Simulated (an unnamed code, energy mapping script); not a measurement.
# Spin model of CuF2 monolayer from collinear orders, part 2 of 3

Aim: the exchange couplings of CuF2 monolayer from the energies of a few collinear orders, and the ordering temperature that they give.

r²SCAN with U = 3.9 eV on Cu d, ortho-atomic projectors; plane waves, U on orthogonalised atomic orbitals unless named otherwise, collinear spin, no spin–orbit coupling.

So far. Step 4 (Parallel start in cell A (6 atoms)): The run ends ferromagnetic.

## Step 5: Order 2: compensated +−, cell A of 6 atoms

This order reverses 2 of the 4 neighbours at 3.73 Å, 4 of the 4 neighbours at 5.28 Å and 0 of the 4 neighbours at 7.47 Å, counted for an average magnetic atom.

File input.yaml:

```yaml
crystal:
  lattice:
    - [3.732798, 0.0, 0.0]
    - [0.0, 7.465596, 0.0]
    - [0.0, 0.0, 15.0]
  atoms:
    - { symbol: Cu, position: [0.0, 0.0, 0.5], spin: 1.0 }
    - { symbol: Cu, position: [0.0, 0.5, 0.5], spin: -1.0 }
    - { symbol: F, position: [0.5, 0.0, 0.5] }
    - { symbol: F, position: [0.5, 0.5, 0.5] }
    - { symbol: F, position: [0.0, 0.25, 0.5] }
    - { symbol: F, position: [0.0, 0.75, 0.5] }
magnetization:
  spin_polarized: true
kpoints:
  mp_grid: { grid: [7, 4, 1] }
hamiltonian:
  xc: r2scan
  hubbard:
    sites:
      - { species: Cu, l: d, u_eff: 3.9 }
      - { site: 0, l: d, u_eff: 3.9, starting_ns: [{ spin: up, occupation_matrix: cu1_major }, { spin: down, occupation_matrix: cu1_minor }] }
      - { site: 1, l: d, u_eff: 3.9, starting_ns: [{ spin: up, occupation_matrix: cu1_minor }, { spin: down, occupation_matrix: cu1_major }] }
    projectors: ortho-atomic
    occupation_matrices:
      cu1_major:
        matrix:
          - [0.983, 0.0, 0.0, 0.0, 0.0]
          - [0.0, 0.994, 0.0, 0.0, 0.0]
          - [0.0, 0.0, 0.994, 0.0, 0.0]
          - [0.0, 0.0, 0.0, 0.99, 0.0]
          - [0.0, 0.0, 0.0, 0.0, 0.993]
      cu1_minor:
        matrix:
          - [0.98, 0.0, 0.0, 0.0, 0.0]
          - [0.0, 0.995, 0.0, 0.0, 0.0]
          - [0.0, 0.0, 0.995, 0.0, 0.0]
          - [0.0, 0.0, 0.0, 0.201, 0.0]
          - [0.0, 0.0, 0.0, 0.0, 0.993]
scf:
  occupations: { method: fermi_dirac, width: 0.03 }
output:
  eigenvalues: true
  write_density: true
  write_potential: true
  elf: true
  volumetric_format: npy
```

Started as:

```
$ dft run input.yaml --threads 4 --pin off --max-ram 8192MiB --backend cpu --events-out ev --progress --plain --runs-dir out
```

Numbers of over 12 decimals in the logs are rounded to 6 here.

What it wrote:

```text
[...]
Crystal: 6 atoms, lattice volume = 418.013 Å³
Basis set: ecut = 500 eV, 10673 PW (Γ), exchange–correlation on 120×240×480 points (64 copies of the dense FFT grid, shifted against one another)
Bands: 41, of which v1, the nominal top of the filled ones, is band 33 counted from 1 (32 counted from 0)
Symmetry: 8 space group operations
[...]
k-points: 12 of 28
[...]
Starting moments: Σ|m| = 2 μB on 2 of 6 sites
Starting magnetic order: antiferromagnet; a translation exchanges its spin sublattices: spin-degenerate at every k-point
[...]
SCF iter   1: F=—  HF=-16504.439490 eV  |F-HF|=—  |Δ(HF+E_count)|=         —  Δρ=4.21e-2 (↑4.21e-2 ↓4.21e-2)  dr2=2.33e1  dr2_τ=2.35e-1  dr2_m=5.15e-1  M=0.000 μB ∫|m|=2.089 μB  β_m=1.00  ethr=3.10e-3  ⟨swp⟩=6.2  Hψ=1967  notcnv=0
[...]
SCF iter  17: F=-16498.567892 eV  HF=-16498.567892 eV  |F-HF|=3.68e-8  |Δ(HF+E_count)|=   2.36e-7  Δρ=1.00e-6 (↑1.00e-6 ↓1.00e-6)  dr2=2.48e-9  dr2_τ=9.19e-11  dr2_m=3.11e-9  M=0.000 μB ∫|m|=1.991 μB  ethr=7.62e-11  ⟨swp⟩=6.1  Hψ=1544  notcnv=0
SCF 1 converged in 17 iterations: F = -16498.567892 eV  dr2 = 2.48e-9
[...]
SCF converged after 17 iterations
Magnetization: 0.0000 μB (33.0000 up, 33.0000 down)
Absolute magnetization: 1.9575 μB (∫|ρ↑−ρ↓|, with the PAW one-centre terms)
[...]
Per-site moments (μB) at R_I (Å): [(0.800175, 0.769890), (-0.800175, 0.769890), (0.072202, 0.769890), (-0.072202, 0.769890), (-1.3123042329595058e-17, 0.769890), (1.0176965178369559e-16, 0.769890)]
Free energy (F): -16498.567892 eV
[...]
Internal energy: -16498.567892 eV  (E = F + TS)
E sigma→0 (E₀):  -16498.567892 eV
Fermi energy:    -4.307460 eV
[...]
--- Specified on-site occupations, and those of the state reported ---
  electrons in the specified blocks: 18.2360 specified, 18.2674 found
[...]
--- Band table (eV; the first three rows and the last of 24) ---
  k-point 0 ↑: bands = [... 29 lower, -6.9229, -6.9119, -6.4847, -6.4115, -2.8830, -0.0210, 1.6982, 2.1466, ... 4 higher]
  k-point 1 ↑: bands = [... 29 lower, -6.9517, -6.8545, -6.5452, -6.5232, -2.8614, 0.2518, 1.8308, 2.0192, ... 4 higher]
  k-point 2 ↑: bands = [... 29 lower, -6.8933, -6.7343, -6.6982, -6.6936, -2.8409, 0.9503, 1.0493, 2.2079, ... 4 higher]
  k-point 11 ↓: bands = [... 29 lower, -6.4967, -6.4385, -6.2765, -5.7289, -1.5878, 3.0410, 3.1636, 3.2850, ... 4 higher]
Occupation matrices written to <dir>
```

Wall time 21 s (4 threads of Arm Neoverse V2, shared host); peak memory 2.1 GiB; 80 s of CPU time.

Spin moment in the sphere by atom:

| atom | spin moment in the sphere (μB) |
| --- | --- |
| Cu1 | 0.800 |
| Cu2 | -0.800 |
| F3 | 0.072 |
| F4 | -0.072 |
| F5 | 0.000 |
| F6 | 0.000 |

The run ends antiferromagnetic, 52.96 meV a magnetic atom below the parallel order of its cell.

Spin density in the cb plane at fractional x = 0.000, with atoms of Cu and F within 0.2 Å of it.

Values in units of 1e-1 e/Å³, 11 rows by 16 columns, each cell a mean:
```
 0.0  0.0  0.0  0.0  0.0  0.0  0.0  2.4  5.1  0.0  0.0  0.0  0.0  0.0  0.0  0.0
 0.0  0.0  0.0  0.0  0.0  0.0  0.0  0.0  0.1  0.0  0.0  0.0  0.0  0.0  0.0  0.0
 0.0  0.0  0.0  0.0  0.0  0.0  0.0  0.1  0.1  0.0  0.0  0.0  0.0  0.0  0.0  0.0
 0.0  0.0  0.0  0.0  0.0  0.0  0.0  0.0  0.0  0.0  0.0  0.0  0.0  0.0  0.0  0.0
 0.0  0.0  0.0  0.0  0.0  0.0  0.0 -1.6 -3.3  0.0  0.0  0.0  0.0  0.0  0.0  0.0
 0.0  0.0  0.0  0.0  0.0  0.0  0.0 -4.0 -9.2  0.0  0.0  0.0  0.0  0.0  0.0  0.0
 0.0  0.0  0.0  0.0  0.0  0.0  0.0 -0.7 -1.5  0.0  0.0  0.0  0.0  0.0  0.0  0.0
 0.0  0.0  0.0  0.0  0.0  0.0  0.0 -0.1 -0.2  0.0  0.0  0.0  0.0  0.0  0.0  0.0
 0.0  0.0  0.0  0.0  0.0  0.0  0.0  0.1  0.2  0.0  0.0  0.0  0.0  0.0  0.0  0.0
 0.0  0.0  0.0  0.0  0.0  0.0  0.0  0.3  0.6  0.0  0.0  0.0  0.0  0.0  0.0  0.0
 0.0  0.0  0.0  0.0  0.0  0.0  0.0  3.6  8.0  0.0  0.0  0.0  0.0  0.0  0.0  0.0
```
Columns run along c (15.0 Å), rows up along b (7.5 Å). Atoms in or near the plane, at fractional coordinates: Cu at (0.50, 0.00), Cu at (0.50, 0.50), F at (0.50, 0.25), F at (0.50, 0.75).

ELF in the cb plane at fractional x = 0.000, with atoms of Cu and F within 0.2 Å of it. It is the smooth field of the valence electrons, not physical close to the nuclei.

Values, 11 rows by 16 columns, each cell a mean:
```
0.00 0.00 0.00 0.00 0.00 0.01 0.07 0.25 0.31 0.10 0.02 0.00 0.00 0.00 0.00 0.00
0.00 0.00 0.00 0.00 0.00 0.00 0.06 0.37 0.42 0.10 0.01 0.00 0.00 0.00 0.00 0.00
0.00 0.00 0.00 0.00 0.00 0.00 0.18 0.71 0.70 0.30 0.01 0.00 0.00 0.00 0.00 0.00
0.00 0.00 0.00 0.00 0.00 0.00 0.08 0.50 0.56 0.15 0.01 0.00 0.00 0.00 0.00 0.00
0.00 0.00 0.00 0.00 0.00 0.01 0.06 0.19 0.22 0.08 0.01 0.00 0.00 0.00 0.00 0.00
0.00 0.00 0.00 0.00 0.00 0.01 0.09 0.37 0.50 0.12 0.02 0.00 0.00 0.00 0.00 0.00
0.00 0.00 0.00 0.00 0.00 0.01 0.05 0.16 0.18 0.06 0.01 0.00 0.00 0.00 0.00 0.00
0.00 0.00 0.00 0.00 0.00 0.00 0.12 0.64 0.69 0.22 0.01 0.00 0.00 0.00 0.00 0.00
0.00 0.00 0.00 0.00 0.00 0.00 0.15 0.69 0.71 0.27 0.01 0.00 0.00 0.00 0.00 0.00
0.00 0.00 0.00 0.00 0.00 0.00 0.04 0.21 0.25 0.07 0.01 0.00 0.00 0.00 0.00 0.00
0.00 0.00 0.00 0.00 0.00 0.01 0.09 0.33 0.44 0.12 0.02 0.00 0.00 0.00 0.00 0.00
```
Columns run along c (15.0 Å), rows up along b (7.5 Å). Atoms in or near the plane, at fractional coordinates: Cu at (0.50, 0.00), Cu at (0.50, 0.50), F at (0.50, 0.25), F at (0.50, 0.75).

## Step 6: Parallel start in cell B (6 atoms)

A new cell needs its own zero of energy.

This run holds the same structure in another cell (a 3.733 → 5.279 Å, γ 90.0 → 45.0°).

File input.yaml:

```yaml
crystal:
  lattice:
    - [3.732798, 3.732798, 0.0]
    - [0.0, 7.465596, 0.0]
    - [0.0, 0.0, 15.0]
  atoms:
    - { symbol: Cu, position: [0.0, 0.0, 0.5], spin: 1.0 }
    - { symbol: Cu, position: [0.0, 0.5, 0.5], spin: 1.0 }
    - { symbol: F, position: [0.5, 0.75, 0.5] }
    - { symbol: F, position: [0.5, 0.25, 0.5] }
    - { symbol: F, position: [0.0, 0.25, 0.5] }
    - { symbol: F, position: [0.0, 0.75, 0.5] }
magnetization:
  spin_polarized: true
kpoints:
  mp_grid: { grid: [7, 7, 1] }
hamiltonian:
  xc: r2scan
  hubbard:
    sites:
      - { species: Cu, l: d, u_eff: 3.9 }
      - { site: 0, l: d, u_eff: 3.9, starting_ns: [{ spin: up, occupation_matrix: cu1_major }, { spin: down, occupation_matrix: cu1_minor }] }
      - { site: 1, l: d, u_eff: 3.9, starting_ns: [{ spin: up, occupation_matrix: cu1_major }, { spin: down, occupation_matrix: cu1_minor }] }
    projectors: ortho-atomic
    occupation_matrices:
      cu1_major:
        matrix:
          - [0.983, 0.0, 0.0, 0.0, 0.0]
          - [0.0, 0.994, 0.0, 0.0, 0.0]
          - [0.0, 0.0, 0.994, 0.0, 0.0]
          - [0.0, 0.0, 0.0, 0.99, 0.0]
          - [0.0, 0.0, 0.0, 0.0, 0.993]
      cu1_minor:
        matrix:
          - [0.98, 0.0, 0.0, 0.0, 0.0]
          - [0.0, 0.995, 0.0, 0.0, 0.0]
          - [0.0, 0.0, 0.995, 0.0, 0.0]
          - [0.0, 0.0, 0.0, 0.201, 0.0]
          - [0.0, 0.0, 0.0, 0.0, 0.993]
scf:
  occupations: { method: fermi_dirac, width: 0.03 }
output:
  eigenvalues: true
```

What it wrote:

```text
[...]
Crystal: 6 atoms, lattice volume = 418.013 Å³
Basis set: ecut = 500 eV, 10643 PW (Γ), exchange–correlation on 160×240×480 points (64 copies of the dense FFT grid, shifted against one another)
Bands: 41, of which v1, the nominal top of the filled ones, is band 33 counted from 1 (32 counted from 0)
Symmetry: 32 space group operations
[...]
k-points: 10 of 49
[...]
k-point 1 ↑: bands = [... 29 lower, -6.9071, -6.6427, -6.5961, -6.2942, -4.9890, 0.1017, 1.7904, 2.2572, ... 4 higher]
  k-point 2 ↑: bands = [... 29 lower, -6.8425, -6.7357, -6.6661, -6.4889, -5.4290, 0.5905, 2.0443, 2.5993, ... 4 higher]
  k-point 9 ↓: bands = [... 29 lower, -6.4155, -6.2952, -6.2536, -2.4945, -2.3602, 2.5585, 2.9526, 3.0411, ... 4 higher]
Occupation matrices written to <dir>
[key lines of the parts left out:]
SCF converged after 16 iterations
Magnetization: 2.0000 μB (34.0000 up, 32.0000 down)
Free energy (F): -16498.461984 eV
Fermi energy:    -4.057323 eV
```

It took 25 s on 4 threads; peak memory 2.1 GiB; 97 s of CPU time.

The run ends ferromagnetic. For each magnetic atom its energy differs from the parallel run of the first cell by -0.01 meV, an error that one common reference would have brought in.

## Step 7: Run 4 (compensated +−; cell B, 6 atoms)

This order reverses 4 of the 4 neighbours at 3.73 Å, 0 of the 4 neighbours at 5.28 Å and 0 of the 4 neighbours at 7.47 Å, counted for an average magnetic atom.

input.yaml: that of step 6 with these lines changed.

```diff
@@ -7,3 +7,3 @@
     - { symbol: Cu, position: [0.0, 0.0, 0.5], spin: 1.0 }
-    - { symbol: Cu, position: [0.0, 0.5, 0.5], spin: 1.0 }
+    - { symbol: Cu, position: [0.0, 0.5, 0.5], spin: -1.0 }
     - { symbol: F, position: [0.5, 0.75, 0.5] }
@@ -22,3 +22,3 @@
       - { site: 0, l: d, u_eff: 3.9, starting_ns: [{ spin: up, occupation_matrix: cu1_major }, { spin: down, occupation_matrix: cu1_minor }] }
-      - { site: 1, l: d, u_eff: 3.9, starting_ns: [{ spin: up, occupation_matrix: cu1_major }, { spin: down, occupation_matrix: cu1_minor }] }
+      - { site: 1, l: d, u_eff: 3.9, starting_ns: [{ spin: up, occupation_matrix: cu1_minor }, { spin: down, occupation_matrix: cu1_major }] }
     projectors: ortho-atomic
```

What it wrote:

```text
[...]
Crystal: 6 atoms, lattice volume = 418.013 Å³
Basis set: ecut = 500 eV, 10643 PW (Γ), exchange–correlation on 160×240×480 points (64 copies of the dense FFT grid, shifted against one another)
Bands: 41, of which v1, the nominal top of the filled ones, is band 33 counted from 1 (32 counted from 0)
Symmetry: 16 space group operations
[...]
k-points: 10 of 49
[...]
k-point 1 ↑: bands = [... 29 lower, -6.6929, -6.4524, -6.4089, -6.2908, -1.7446, 0.1641, 1.7840, 2.2647, ... 4 higher]
  k-point 2 ↑: bands = [... 29 lower, -6.6492, -6.5269, -6.4853, -6.3199, -1.9372, 0.6531, 2.0383, 2.6076, ... 4 higher]
  k-point 9 ↓: bands = [... 29 lower, -6.5093, -6.4675, -6.4295, -6.3902, -2.5395, 2.4596, 2.8375, 3.0472, ... 4 higher]
Occupation matrices written to <dir>
[key lines of the parts left out:]
SCF converged after 14 iterations
Magnetization: 0.0000 μB (33.0000 up, 33.0000 down)
Free energy (F): -16498.658539 eV
Fermi energy:    -4.338233 eV
```

It took 15 s on 4 threads; peak memory 2.1 GiB; 58 s of CPU time.

The run ends antiferromagnetic, 98.28 meV a magnetic atom below the parallel order of its cell.

## Step 8: Parallel start in cell C (9 atoms)

A new cell needs its own zero of energy.

File input.yaml:

```yaml
crystal:
  lattice:
    - [3.732798, 3.732798, 0.0]
    - [0.0, 11.198394, 0.0]
    - [0.0, 0.0, 15.0]
  atoms:
    - { symbol: Cu, position: [0.0, 0.0, 0.5], spin: 1.0 }
    - { symbol: Cu, position: [0.0, 0.333333333, 0.5], spin: 1.0 }
    - { symbol: Cu, position: [0.0, 0.666666667, 0.5], spin: 1.0 }
    - { symbol: F, position: [0.5, 0.833333333, 0.5] }
    - { symbol: F, position: [0.5, 0.166666667, 0.5] }
    - { symbol: F, position: [0.5, 0.5, 0.5] }
    - { symbol: F, position: [0.0, 0.166666667, 0.5] }
    - { symbol: F, position: [0.0, 0.5, 0.5] }
    - { symbol: F, position: [0.0, 0.833333333, 0.5] }
magnetization:
  spin_polarized: true
kpoints:
  mp_grid: { grid: [7, 7, 1] }
hamiltonian:
  xc: r2scan
  hubbard:
    sites:
      - { species: Cu, l: d, u_eff: 3.9 }
      - { site: 0, l: d, u_eff: 3.9, starting_ns: [{ spin: up, occupation_matrix: cu1_major }, { spin: down, occupation_matrix: cu1_minor }] }
      - { site: 1, l: d, u_eff: 3.9, starting_ns: [{ spin: up, occupation_matrix: cu1_major }, { spin: down, occupation_matrix: cu1_minor }] }
      - { site: 2, l: d, u_eff: 3.9, starting_ns: [{ spin: up, occupation_matrix: cu1_major }, { spin: down, occupation_matrix: cu1_minor }] }
    projectors: ortho-atomic
    occupation_matrices:
      cu1_major:
        matrix:
          - [0.983, 0.0, 0.0, 0.0, 0.0]
          - [0.0, 0.994, 0.0, 0.0, 0.0]
          - [0.0, 0.0, 0.994, 0.0, 0.0]
          - [0.0, 0.0, 0.0, 0.99, 0.0]
          - [0.0, 0.0, 0.0, 0.0, 0.993]
      cu1_minor:
        matrix:
          - [0.98, 0.0, 0.0, 0.0, 0.0]
          - [0.0, 0.995, 0.0, 0.0, 0.0]
          - [0.0, 0.0, 0.995, 0.0, 0.0]
          - [0.0, 0.0, 0.0, 0.201, 0.0]
          - [0.0, 0.0, 0.0, 0.0, 0.993]
scf:
  occupations: { method: fermi_dirac, width: 0.03 }
output:
  eigenvalues: true
```

What it wrote:

```text
[...]
Crystal: 9 atoms, lattice volume = 627.020 Å³
Basis set: ecut = 500 eV, 15963 PW (Γ), exchange–correlation on 160×360×480 points (64 copies of the dense FFT grid, shifted against one another)
Bands: 62, of which v1, the nominal top of the filled ones, is band 50 counted from 1 (49 counted from 0)
Symmetry: 24 space group operations
[...]
k-points: 16 of 49
[...]
k-point 1 ↑: bands = [... 46 lower, -6.7632, -6.6379, -6.4086, -5.9853, -5.2595, 0.0043, 1.7423, 2.1847, ... 8 higher]
  k-point 2 ↑: bands = [... 46 lower, -6.6427, -6.5961, -6.3095, -6.2942, -4.9890, 0.2341, 1.5834, 1.8571, ... 8 higher]
  k-point 15 ↓: bands = [... 46 lower, -6.2935, -6.2579, -2.2828, -2.2827, -2.0983, 1.4330, 2.4417, 2.7544, ... 8 higher]
Occupation matrices written to <dir>
[key lines of the parts left out:]
SCF converged after 16 iterations
Magnetization: 3.0000 μB (51.0000 up, 48.0000 down)
Free energy (F): -24747.692942 eV
Fermi energy:    -4.059534 eV
```

Wall time 68 s (4 threads); peak memory 3.8 GiB.

The run ends ferromagnetic. For each magnetic atom its energy differs from the parallel run of the first cell by 0.00 meV, an error that one common reference would have brought in.

## Step 9: Run 6 (uncompensated ++−; cell C, 9 atoms)

This order reverses 2.67 of the 4 neighbours at 3.73 Å, 1.33 of the 4 neighbours at 5.28 Å and 2.67 of the 4 neighbours at 7.47 Å, counted for an average magnetic atom.

input.yaml: that of step 8 with these lines changed.

```diff
@@ -8,3 +8,3 @@
     - { symbol: Cu, position: [0.0, 0.333333333, 0.5], spin: 1.0 }
-    - { symbol: Cu, position: [0.0, 0.666666667, 0.5], spin: 1.0 }
+    - { symbol: Cu, position: [0.0, 0.666666667, 0.5], spin: -1.0 }
     - { symbol: F, position: [0.5, 0.833333333, 0.5] }
@@ -26,3 +26,3 @@
       - { site: 1, l: d, u_eff: 3.9, starting_ns: [{ spin: up, occupation_matrix: cu1_major }, { spin: down, occupation_matrix: cu1_minor }] }
-      - { site: 2, l: d, u_eff: 3.9, starting_ns: [{ spin: up, occupation_matrix: cu1_major }, { spin: down, occupation_matrix: cu1_minor }] }
+      - { site: 2, l: d, u_eff: 3.9, starting_ns: [{ spin: up, occupation_matrix: cu1_minor }, { spin: down, occupation_matrix: cu1_major }] }
     projectors: ortho-atomic
```

What it wrote:

```text
[...]
Crystal: 9 atoms, lattice volume = 627.020 Å³
Basis set: ecut = 500 eV, 15963 PW (Γ), exchange–correlation on 160×360×480 points (64 copies of the dense FFT grid, shifted against one another)
Bands: 62, of which v1, the nominal top of the filled ones, is band 50 counted from 1 (49 counted from 0)
Symmetry: 8 space group operations
[...]
k-points: 16 of 49
[...]
k-point 1 ↑: bands = [... 46 lower, -6.6144, -6.4832, -6.4057, -5.5736, -1.9211, 0.0459, 1.7375, 2.1953, ... 8 higher]
  k-point 2 ↑: bands = [... 46 lower, -6.5038, -6.4509, -6.2987, -5.6898, -1.8806, 0.2758, 1.6255, 1.8524, ... 8 higher]
  k-point 15 ↓: bands = [... 46 lower, -6.3862, -6.3678, -6.3363, -2.3492, -2.2210, 1.4018, 2.4444, 2.6973, ... 8 higher]
Occupation matrices written to <dir>
[key lines of the parts left out:]
SCF converged after 16 iterations
Magnetization: 1.0000 μB (50.0000 up, 49.0000 down)
Free energy (F): -24747.899616 eV
Fermi energy:    -4.143951 eV
```

The job ended after 71 s (4 threads; peak memory 3.8 GiB).

The run ends ferrimagnetic, 68.89 meV a magnetic atom below the parallel order of its cell.

## Step 10: Run 7 (parallel; cell D, 9 atoms)

The parallel order again, as the reference for this cell.

This run holds the same structure in another cell (a 5.279 → 3.733 Å, γ 45.0 → 90.0°).

input.yaml: that of step 9 with these lines changed.

```diff
@@ -2,3 +2,3 @@
   lattice:
-    - [3.732798, 3.732798, 0.0]
+    - [3.732798, 0.0, 0.0]
     - [0.0, 11.198394, 0.0]
@@ -8,6 +8,6 @@
     - { symbol: Cu, position: [0.0, 0.333333333, 0.5], spin: 1.0 }
-    - { symbol: Cu, position: [0.0, 0.666666667, 0.5], spin: -1.0 }
-    - { symbol: F, position: [0.5, 0.833333333, 0.5] }
-    - { symbol: F, position: [0.5, 0.166666667, 0.5] }
-    - { symbol: F, position: [0.5, 0.5, 0.5] }
+    - { symbol: Cu, position: [0.0, 0.666666667, 0.5], spin: 1.0 }
+    - { symbol: F, position: [0.5, 0.0, 0.5] }
+    - { symbol: F, position: [0.5, 0.333333333, 0.5] }
+    - { symbol: F, position: [0.5, 0.666666667, 0.5] }
     - { symbol: F, position: [0.0, 0.166666667, 0.5] }
@@ -18,3 +18,3 @@
 kpoints:
-  mp_grid: { grid: [7, 7, 1] }
+  mp_grid: { grid: [7, 3, 1] }
 hamiltonian:
@@ -26,3 +26,3 @@
       - { site: 1, l: d, u_eff: 3.9, starting_ns: [{ spin: up, occupation_matrix: cu1_major }, { spin: down, occupation_matrix: cu1_minor }] }
-      - { site: 2, l: d, u_eff: 3.9, starting_ns: [{ spin: up, occupation_matrix: cu1_minor }, { spin: down, occupation_matrix: cu1_major }] }
+      - { site: 2, l: d, u_eff: 3.9, starting_ns: [{ spin: up, occupation_matrix: cu1_major }, { spin: down, occupation_matrix: cu1_minor }] }
     projectors: ortho-atomic
```

What it wrote:

```text
[...]
Crystal: 9 atoms, lattice volume = 627.020 Å³
Basis set: ecut = 500 eV, 15951 PW (Γ), exchange–correlation on 120×360×480 points (64 copies of the dense FFT grid, shifted against one another)
Bands: 62, of which v1, the nominal top of the filled ones, is band 50 counted from 1 (49 counted from 0)
Symmetry: 24 space group operations
[...]
k-points: 8 of 21
[...]
k-point 1 ↑: bands = [... 46 lower, -6.9819, -6.9109, -6.7790, -6.6063, -6.5456, 0.1395, 0.7334, 1.8086, ... 8 higher]
  k-point 2 ↑: bands = [... 46 lower, -6.8786, -6.7532, -6.7532, -6.4727, -6.4727, 0.2751, 1.8158, 1.8158, ... 8 higher]
  k-point 7 ↓: bands = [... 46 lower, -6.2673, -6.1709, -2.2441, -1.6682, -0.7759, 2.6762, 3.0426, 3.0988, ... 8 higher]
Occupation matrices written to <dir>
[key lines of the parts left out:]
SCF converged after 16 iterations
Magnetization: 3.0000 μB (51.0000 up, 48.0000 down)
Free energy (F): -24747.692912 eV
Fermi energy:    -4.103012 eV
```

Run time: 39 s. Hardware: 4 threads; peak memory 3 GiB; 2.5 min of CPU time.

The run ends ferromagnetic. For each magnetic atom its energy differs from the parallel run of the first cell by 0.01 meV, an error that one common reference would have brought in.

[end of part 2 of 3]

[Logs and program files are shortened in this print: banners, set-up blocks, solver, clock and traceback lines can be left out without a mark of their own.]

[Logs are printed without paths, hosts, clocks, repeated set-up lines and the standing remarks that a program may print on its own settings, such as how far it seeks lower states.]

[Hosts, paths, dates, database ids (printed as entryN), source tags and the programs' standing remarks are cut or masked in the printed files.]

[Where a cell is said to come from a database of computed structures, the database is the Materials Project.]
